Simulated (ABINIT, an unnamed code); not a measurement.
# AlGaP2 (zincblende [001] superlattice) (P-4m2): one GW calculation in two programs, part 2 of 2

Wanted: a cross-check of GW on AlGaP2 (zincblende [001] superlattice) (P-4m2) between programs and kinds of potentials.

ABINIT 10.8.3 and the unnamed code; LDA and many-body steps on it, plane waves. Known limits of the many-body steps: not at the basis limit; no spin-orbit coupling; coarse k mesh.

So far. Step 3 (Screening, 4×4×4 mesh, 128 bands, screening to 176.9 eV): Local fields lower ε∞ by 11 %. On a Γ-centred mesh this coarse the value itself is usually too large, while a short band sum pulls it down. Step 4 (ABINIT, norm-conserving, Godby-Needs plasmon pole): The gap on the mesh goes from 1.44 eV to 2.27 eV, a correction of +0.83 eV.

The structure was built from a prototype and need not be the compound's stable phase.

## Step 5: unnamed code, norm-conserving, Godby-Needs plasmon pole

This step: unnamed code; G0W0 on LDA, plane waves, norm-conserving pseudopotentials.

Now the one-shot GW correction: screening in the RPA, then the self-energy of the levels asked for.

input.yaml reads:

```yaml
crystal:
  lattice:
    - [3.8317974783, 0.0, 0.0]
    - [0.0, 3.8317974783, 0.0]
    - [0.0, 0.0, 5.4048412169]
  atoms:
    - { symbol: Ga, position: [0.0, 0.0, 0.125] }
    - { symbol: P, position: [0.5, 0.0, 0.3742377842] }
    - { symbol: Al, position: [0.5, 0.5, 0.625] }
    - { symbol: P, position: [0.0, 0.5, 0.8757394399] }
kpoints:
  mp_grid: { grid: [4, 4, 4] }
hamiltonian:
  xc: lda
  pseudopotentials: { kind: nc, accuracy: stringent }
scf:
  occupations: { method: fixed }
gw:
  n_empty_bands: 111
  ecut_chi: 176.87
  qp_bands: [v2, c2]
  qp_kpoints: [[0.0, 0.0, 0.0], [0.5, 0.5, 0.0]]
  screening: { model: godby_needs }
  pair_densities: pseudo
  plasmon_pole_fit_frequency: 24.3054
basis:
  ecutwfc: 1224.51
```

On the command line:

```bash
$ dft run input.yaml --threads 4 --pin off --max-ram 14745MiB --backend cpu --events-out ev --progress --plain --runs-dir out
```

Numbers of over 12 decimals in the logs are rounded to 6 here.

The log of the run:

```text
Warning: the atoms were moved onto the symmetric positions of the space group found under crystal.symmetry.tolerance 1.0e-5 (fractional; no operation is sought that the atoms, as they stand in a round, miss by more than twice it, and no atom is moved by as much as it), and the run uses the moved positions. Before a round's move an operation carried an atom to 6.16e-5 Å from where it should land, the largest such dist [...]
Warning: basis.ecutwfc = 1224.51 eV is below the records' recommended 1551.049016 eV, and the density's cutoff is lower with it unless basis.ecutrho_ratio is high enough to keep the records' density cutoff: compare with a run at a higher cutoff
Engine: dft, aarch64-unknown-linux-gnu
Pseudopotentials: kind: nc
Pseudopotential: Ga, nc, valence charge 21, recommended cutoff 1551.049016 eV (normal), Ga.nc.paw (PseudoDojo's, or run here from an input of PseudoDojo's; its table is named by hamiltonian.pseudopotentials.accuracy)
Pseudopotential: P, nc, valence charge 5, recommended cutoff 653.07327 eV (normal), P.nc.paw (PseudoDojo's, or run here from an input of PseudoDojo's; its table is named by hamiltonian.pseudopotentials.accuracy)
Pseudopotential: Al, nc, valence charge 3, recommended cutoff 598.650497 eV (normal), Al.nc.paw (PseudoDojo's, or run here from an input of PseudoDojo's; its table is named by hamiltonian.pseudopotentials.accuracy)
Functional definition: SPW92
  exchange = slater_x
  correlation = pw_c
Crystal: 4 atoms, lattice volume = 79.358 Å³
Basis set: ecut = 1224.51 eV, 7731 PW (Γ)
Bands: 21, of which v1, the nominal top of the filled ones, is band 17 counted from 1 (16 counted from 0)
Symmetry: 8 space group operations
Space group: P-4m2 (ITA 115), of the structure as read, at distance tolerance 4.3e-5 Å
k-points: 18 of 64 (time reversal used)
Non-local potential: Ga, projectors of the file, l = 0: 2, l = 1: 2, l = 2: 2
Non-local potential: P, projectors of the file, l = 0: 2, l = 1: 2, l = 2: 2
Non-local potential: Al, projectors of the file, l = 0: 2, l = 1: 2, l = 2: 2
Initial density: superposition of atomic densities (chi_scale 0.1, normalization cell, long waves kept (reshape's long-wave potential 0.01 eV rms))
Initial wavefunctions: pseudopotential atomic-orbital guess
Functional: x = slater, c = lda
SCF iter   1: F=—  HF=-7192.049177 eV  |F-HF|=—  |Δ(HF+E_count)|=         —  Δρ=4.53e-2  dr2=1.68e0  ethr=3.10e-3  ⟨swp⟩=5.1  Hψ=1638  notcnv=0  defer=28
preconditioner: auto → Resta (q_TF=auto, 2.369 Å⁻¹)  ε∞=3.9  [insulator: Δε(μ)=1.981 eV  Ē_g=12.508 eV  n_scr=20 (ndim 8)  ℏωp=21.3 eV  f_vac=0.000  ε∞_Penn≈3.9]
SCF iter   2: F=—  HF=-7191.661531 eV  |F-HF|=—  |Δ(HF+E_count)|=   3.88e-1  Δρ=2.48e-2  dr2=4.71e-1  ethr=3.10e-3  ⟨swp⟩=2.2  Hψ=561  notcnv=0  defer=35
SCF iter   3: F=—  HF=-7191.526545 eV  |F-HF|=—  |Δ(HF+E_count)|=   1.35e-1  Δρ=2.71e-3  dr2=7.40e-3  ethr=1.39e-3  ⟨swp⟩=2.4  Hψ=529  notcnv=0  defer=36
SCF iter   4: F=—  HF=-7191.527334 eV  |F-HF|=—  |Δ(HF+E_count)|=   7.90e-4  Δρ=8.24e-4  dr2=4.60e-4  ethr=2.18e-5  ⟨swp⟩=2.2  Hψ=562  notcnv=0  defer=36
SCF iter   5: F=—  HF=-7191.527513 eV  |F-HF|=—  |Δ(HF+E_count)|=   1.79e-4  Δρ=2.15e-4  dr2=1.77e-5  ethr=1.35e-6  ⟨swp⟩=2.5  Hψ=617  notcnv=0  defer=36
SCF iter   6: F=—  HF=-7191.527509 eV  |F-HF|=—  |Δ(HF+E_count)|=   3.41e-6  Δρ=8.03e-5  dr2=1.77e-6  ethr=5.20e-8  ⟨swp⟩=2.0  Hψ=674  notcnv=0  defer=27
SCF iter   7: F=—  HF=-7191.527509 eV  |F-HF|=—  |Δ(HF+E_count)|=   3.57e-7  Δρ=1.76e-5  dr2=1.18e-7  ethr=5.22e-9  ⟨swp⟩=2.6  Hψ=642  notcnv=0  defer=27
SCF iter   8: F=-7191.527509 eV  HF=-7191.527509 eV  |F-HF|=3.53e-9  |Δ(HF+E_count)|=   2.96e-9  Δρ=5.19e-6  dr2=9.82e-9  ethr=2.94e-10  ⟨swp⟩=6.9  Hψ=1565  notcnv=0
SCF 1 converged in 8 iterations: F = -7191.527509 eV  dr2 = 9.82e-9
NSCF: frozen V_eff on 18 k-points
G₀W₀ screening: q 1/18
[... further progress lines ...]
SCF converged after 8 iterations
Free energy (F): -7191.527509 eV
Harris-Foulkes:  -7191.527509 eV  (|F-HF|=3.53e-9)
Internal energy: -7191.527509 eV  (E = F + TS)
E sigma→0 (E₀):  -7191.527509 eV
Fermi energy:    6.667079 eV
--- Per-component energies (eV) ---
  E_band       = -843.768915
  E_kinetic    = 3429.267979
  E_local      = -9094.720742  (includes V_loc(G=0)·N_el)
  E_nonlocal   = -1542.267247
  E_hartree    = 3647.864797
  E_xc         = -829.881011
  E_vxc        = -931.784397  (∫ρ·V_xc dr)
  E_ewald      = -2801.791284
  E_smearing   = -0.000000  (= −TS)
  E_closure    = -0.000000  (closes the sum)
  Σ components = -7191.527509   (vs F -7191.527509, Δ=0.00e0)
--- Band table (eV; the first three rows and the last of 18) ---
  k-point 0: bands = [... 13 lower, 4.1793, 6.6212, 6.6671, 6.6671, 8.1486, 8.3851, 9.4621, 10.8001]
  k-point 1: bands = [... 13 lower, 4.4183, 5.3481, 6.0909, 6.0909, 8.2504, 9.1472, 10.1053, 10.5722]
  k-point 2: bands = [... 13 lower, 4.9714, 4.9714, 5.2712, 5.2712, 8.8259, 9.1755, 10.4825, 10.5223]
  k-point 17: bands = [... 13 lower, 3.0409, 3.2792, 3.4090, 3.4090, 11.0661, 11.0661, 11.8261, 12.3647]
--- G₀W₀: ω_p = 24.3054 eV, 64 q-points, 111 empty bands' worth ---
  eigenvalues of the whole cell's RPA ε∞ on this k-mesh (on a slab, of 1 + 4πα/V) = 10.0829, 12.0065, 12.0065; static W/v taken at q = 0 is 0.085854
  GN-PPA: 1602802/11537641 pairs with Re ω̃² < 0 across q-mesh
  bands read: the sum over 128 bands ends inside a degenerate multiplet in 1 slot, whose members it reads at an even weight; the widest, k=17: bands 128 to 129 (counted from 1) at 1/2 each
    ik  band        ε_KS         Σx   Σc(E_QP)       V_xc       Z   E_QP_lin       E_QP  E_QP is
     0    16      6.6671   -14.7319     1.5518   -12.5762  0.7716     6.0610     6.0632  root
     0    17      6.6671   -14.7319     1.5518   -12.5762  0.7716     6.0610     6.0632  root
     0    18      8.1486    -5.6587    -3.7206    -9.5958  0.7970     8.3654     8.3650  root
     0    19      8.3851    -7.0017    -3.8160   -11.3150  0.7914     8.8841     8.8824  root
    15    16      4.1910   -14.4057     2.2956   -11.4770  0.7608     3.5553     3.5579  root
    15    17      4.2523   -14.1461     2.3989   -10.9862  0.7592     3.4875     3.4914  root
    15    18      8.0950    -5.4122    -3.6766    -9.3144  0.7999     8.3209     8.3206  root
    15    19      8.0950    -5.4122    -3.6766    -9.3144  0.7999     8.3209     8.3206  root
```

Wall time 66 s (4 threads of Arm Neoverse V1, shared host); peak memory 1.3 GiB; 4.3 min of CPU time.

Reading the cycles: dr2 is the Hartree energy of the density residual (eV), the measure of convergence; HF is the Harris–Foulkes estimate of the energy, which meets the free energy F at convergence.

This step gave:

- G0W0 gap on the points computed: 2.257 eV
- starting gap on the mesh: 1.428 eV
- Z at the valence top: 0.7716
- Z at the conduction bottom: 0.7999
- k of the valence top: 0, 0, 0
- k of the conduction bottom: -0.5, -0.5, 0
- gap by the linearised equation: 2.260 eV

Against G0W0 in ABINIT (4×4×4 mesh, 128 bands, screening to 176.9 eV, Godby-Needs plasmon pole), the gap moves by −0.012 eV.

## Step 6: unnamed code, PAW, contour deformation

This step: G0W0 on LDA, plane waves, PAW.

input.yaml, the sections that differ from step 5:

```yaml
hamiltonian:
  xc: lda
gw:
  n_empty_bands: 111
  ecut_chi: 176.87
  qp_bands: [v2, c2]
  qp_kpoints: [[0.0, 0.0, 0.0], [0.5, 0.5, 0.0]]
  screening: { model: contour_deformation }
# crystal, kpoints, scf: as in step 5
# basis: removed
```

The log of the run:

```text
[...]
Crystal: 4 atoms, lattice volume = 79.358 Å³
Basis set: ecut = 420 eV, 1523 PW (Γ)
Bands: 17, of which v1, the nominal top of the filled ones, is band 13 counted from 1 (12 counted from 0)
Symmetry: 8 space group operations
[...]
k-points: 18 of 64 (time reversal used)
[...]
SCF iter   1: F=—  HF=-5673.713453 eV  |F-HF|=—  |Δ(HF+E_count)|=         —  Δρ=5.16e-3  dr2=1.88e-2  ethr=1.77e-3  ⟨swp⟩=5.0  Hψ=1502  notcnv=0  defer=32
[...]
SCF iter   7: F=-5673.705018 eV  HF=-5673.705018 eV  |F-HF|=3.12e-10  |Δ(HF+E_count)|=   2.88e-9  Δρ=4.33e-6  dr2=8.73e-9  ethr=3.85e-10  ⟨swp⟩=7.9  Hψ=1457  notcnv=0
SCF 1 converged in 7 iterations: F = -5673.705018 eV  dr2 = 8.73e-9
[...]
NSCF: frozen V_eff on 18 k-points
G₀W₀ screening: q 1/18
[... further progress lines ...]
SCF converged after 7 iterations
Free energy (F): -5673.705018 eV
[...]
Internal energy: -5673.705018 eV  (E = F + TS)
E sigma→0 (E₀):  -5673.705018 eV
Fermi energy:    6.115658 eV
[...]
--- Band table (eV; the first three rows and the last of 18) ---
  k-point 0: bands = [... 9 lower, 3.6282, 6.0683, 6.1157, 6.1157, 7.5903, 7.8318, 8.9224, 10.2442]
  k-point 1: bands = [... 9 lower, 3.8670, 4.7993, 5.5395, 5.5395, 7.6925, 8.5882, 9.5500, 10.0324]
  k-point 2: bands = [... 9 lower, 4.4185, 4.4185, 4.7218, 4.7218, 8.2708, 8.6177, 9.9298, 9.9629]
  k-point 17: bands = [... 9 lower, 2.4842, 2.7281, 2.8567, 2.8567, 10.5031, 10.5031, 11.2771, 11.8146]
--- G₀W₀: contour deformation, 6 samples at zero and on the imaginary axis and 1 off it, 64 q-points, 111 empty bands' worth ---
[...]
0    12      6.1157   -16.6773     1.5243   -14.8945  0.7623     5.8564     5.8571  root
     0    13      6.1157   -16.6773     1.5243   -14.8945  0.7623     5.8564     5.8571  root
     0    14      7.5903    -6.6292    -3.6895   -10.6919  0.7876     7.9651     7.9635  root
     0    15      7.8318    -8.0301    -3.8349   -12.5010  0.7828     8.4724     8.4678  root
    15    12      3.6398   -15.8564     2.2836   -13.2233  0.7410     3.2881     3.2903  root
    15    13      3.7041   -15.7916     2.3869   -12.9999  0.7379     3.2963     3.2992  root
    15    14      7.5351    -6.2070    -3.6472   -10.2214  0.7906     7.9037     7.9023  root
    15    15      7.5351    -6.2070    -3.6472   -10.2214  0.7906     7.9037     7.9023  root
```

Elapsed: 49 s, on 4 threads; peak memory 0.57 GiB.

Numbers from this step:

```
G0W0 gap on the points computed : 2.045 eV
starting gap on the mesh        : 1.419 eV
Z at the valence top            : 0.7623
Z at the conduction bottom      : 0.7906
k of the valence top            : 0, 0, 0
k of the conduction bottom      : -0.5, -0.5, 0
gap by the linearised equation  : 2.047 eV
```

Against G0W0 in ABINIT (4×4×4 mesh, 128 bands, screening to 176.9 eV, Godby-Needs plasmon pole), the gap moves by −0.224 eV.

## Step 7: unnamed code, norm-conserving, contour deformation

This step: G0W0 on LDA, plane waves, norm-conserving pseudopotentials.

Edit input.yaml of step 6 so:

```diff
@@ -14,2 +14,3 @@
   xc: lda
+  pseudopotentials: { kind: nc, accuracy: stringent }
 scf:
@@ -22 +23,4 @@
   screening: { model: contour_deformation }
+  pair_densities: pseudo
+basis:
+  ecutwfc: 1224.51
```

The log of the run:

```text
[...]
Crystal: 4 atoms, lattice volume = 79.358 Å³
Basis set: ecut = 1224.51 eV, 7731 PW (Γ)
Bands: 21, of which v1, the nominal top of the filled ones, is band 17 counted from 1 (16 counted from 0)
Symmetry: 8 space group operations
[...]
k-points: 18 of 64 (time reversal used)
[...]
0    18      8.1486    -5.6587    -3.6937    -9.5958  0.7869     8.3926     8.3920  root
     0    19      8.3851    -7.0017    -3.8155   -11.3150  0.7818     8.8857     8.8829  root
    15    16      4.1910   -14.4057     2.3410   -11.4770  0.7391     3.5966     3.6034  root
    15    17      4.2523   -14.1461     2.4585   -10.9862  0.7356     3.5410     3.5510  root
    15    18      8.0950    -5.4122    -3.6453    -9.3144  0.7899     8.3527     8.3520  root
    15    19      8.0950    -5.4122    -3.6453    -9.3144  0.7899     8.3527     8.3520  root
[key lines of the parts left out:]
SCF converged after 8 iterations
Free energy (F): -7191.527509 eV
Fermi energy:    6.667079 eV
```

Elapsed: 1.7 min, on 4 threads; peak memory 1.3 GiB; 6.6 min of CPU time.

This step gave:

* G0W0 gap on the points computed: 2.279 eV
* starting gap on the mesh: 1.428 eV
* k of the valence top: 0, 0, 0
* k of the conduction bottom: -0.5, -0.5, 0
* gap by the linearised equation: 2.283 eV

Against G0W0 in the unnamed code (4×4×4 mesh, 124 bands, screening to 176.87 eV, contour deformation), the gap moves by +0.234 eV.

## Step 8: Side by side

Times are wall times on the hardware named with each run, good to a factor of about two. A run's time includes the screening step that it read.

| run | mesh | bands | screening cutoff (eV) | DFT gap (eV) | gap on the mesh (eV) | direct (eV) | ε∞ used | time |
| --- | --- | --- | --- | --- | --- | --- | --- | --- |
| ABINIT, norm-conserving, Godby-Needs plasmon pole | 4×4×4 | 128 | 176.9 | 1.439 | 2.269 | 2.316 | 11.06 | - |
| unnamed code, norm-conserving, Godby-Needs plasmon pole | 4×4×4 | 128 | 176.87 | 1.428 | 2.257 | - | 11.37 | 66 s |
| unnamed code, PAW, contour deformation | 4×4×4 | 124 | 176.87 | 1.419 | 2.045 | - | 11.37 | 49 s |
| unnamed code, norm-conserving, contour deformation | 4×4×4 | 128 | 176.87 | 1.428 | 2.279 | - | 11.37 | 1.7 min |

## Step 9: What came out

```
ABINIT, norm-conserving, Godby-Needs plasmon pole : 2.269 eV
unnamed code, norm-conserving, Godby-Needs plasmon pole : 2.257 eV
unnamed code, PAW, contour deformation                  : 2.045 eV
unnamed code, norm-conserving, contour deformation      : 2.279 eV
known limits                                      : not at the basis limit; no spin-orbit coupling; coarse k mesh
```

**Reading.** The unnamed code, norm-conserving, Godby-Needs plasmon pole lies −0.012 eV from ABINIT, norm-conserving, Godby-Needs plasmon pole; the starts differ by −0.012 eV and the shifts by −0.0001 eV. The unnamed code, PAW, contour deformation lies −0.224 eV from ABINIT, norm-conserving, Godby-Needs plasmon pole; the starts differ by −0.020 eV and the shifts by −0.204 eV. The unnamed code, norm-conserving, contour deformation lies +0.010 eV from ABINIT, norm-conserving, Godby-Needs plasmon pole; the starts differ by −0.012 eV and the shifts by +0.021 eV. The unnamed code solves the quasiparticle equation for its root while ABINIT linearises it; linearised, the unnamed code gives 2.283 eV, +0.014 eV from ABINIT. Rows with PAW differ in potentials and in the treatment of core-valence exchange; only pairs with norm-conserving files and the same frequency model test the programs themselves. The unnamed code builds its density on the GW mesh itself and its time holds the whole chain; ABINIT read a density from a denser mesh. Bands and cutoff are finite, so the gap is not at the basis limit. The miss can reach some tenths of an eV and take either sign; the mesh is an error of its own. In the G0W0 runs levels were corrected at 2 k points alone, so a gap called «on the mesh» is the least over those, and an edge elsewhere would be missed. The 4×4×4 mesh is coarse for this cell (its supercell is 15 Å along the shortest edge). The RPA ε∞ on it, from the LDA start, is 10.08 and 12.01; such meshes misread the long-range screening, most where the gap is narrow. The many-body steps are scalar-relativistic: spin-orbit coupling is not in them.

[Paths, hosts, dates, memory and timing lines, banners, echoed tables and standing remarks are left out of the program output.]

[Logs are printed without paths, hosts, clocks, repeated set-up lines and the standing remarks that a program may print on its own settings, such as how far it seeks lower states.]

[Runs of the session that timed out or met a known fault of the program may be left out.]

[Hosts, paths, dates, database ids (printed as entryN), source tags and the programs' standing remarks are cut or masked in the printed files.]

[G0W0 gaps are taken among the corrected bands and points alone; a level outside them can change the order at an edge.]

[Where the unnamed code stands beside ABINIT at settings called matched, ABINIT's density can come from a denser mesh and the files from another edition; pairs whose starting gaps differed by over 0.03 eV were left out, so agreement reads better than it is.]
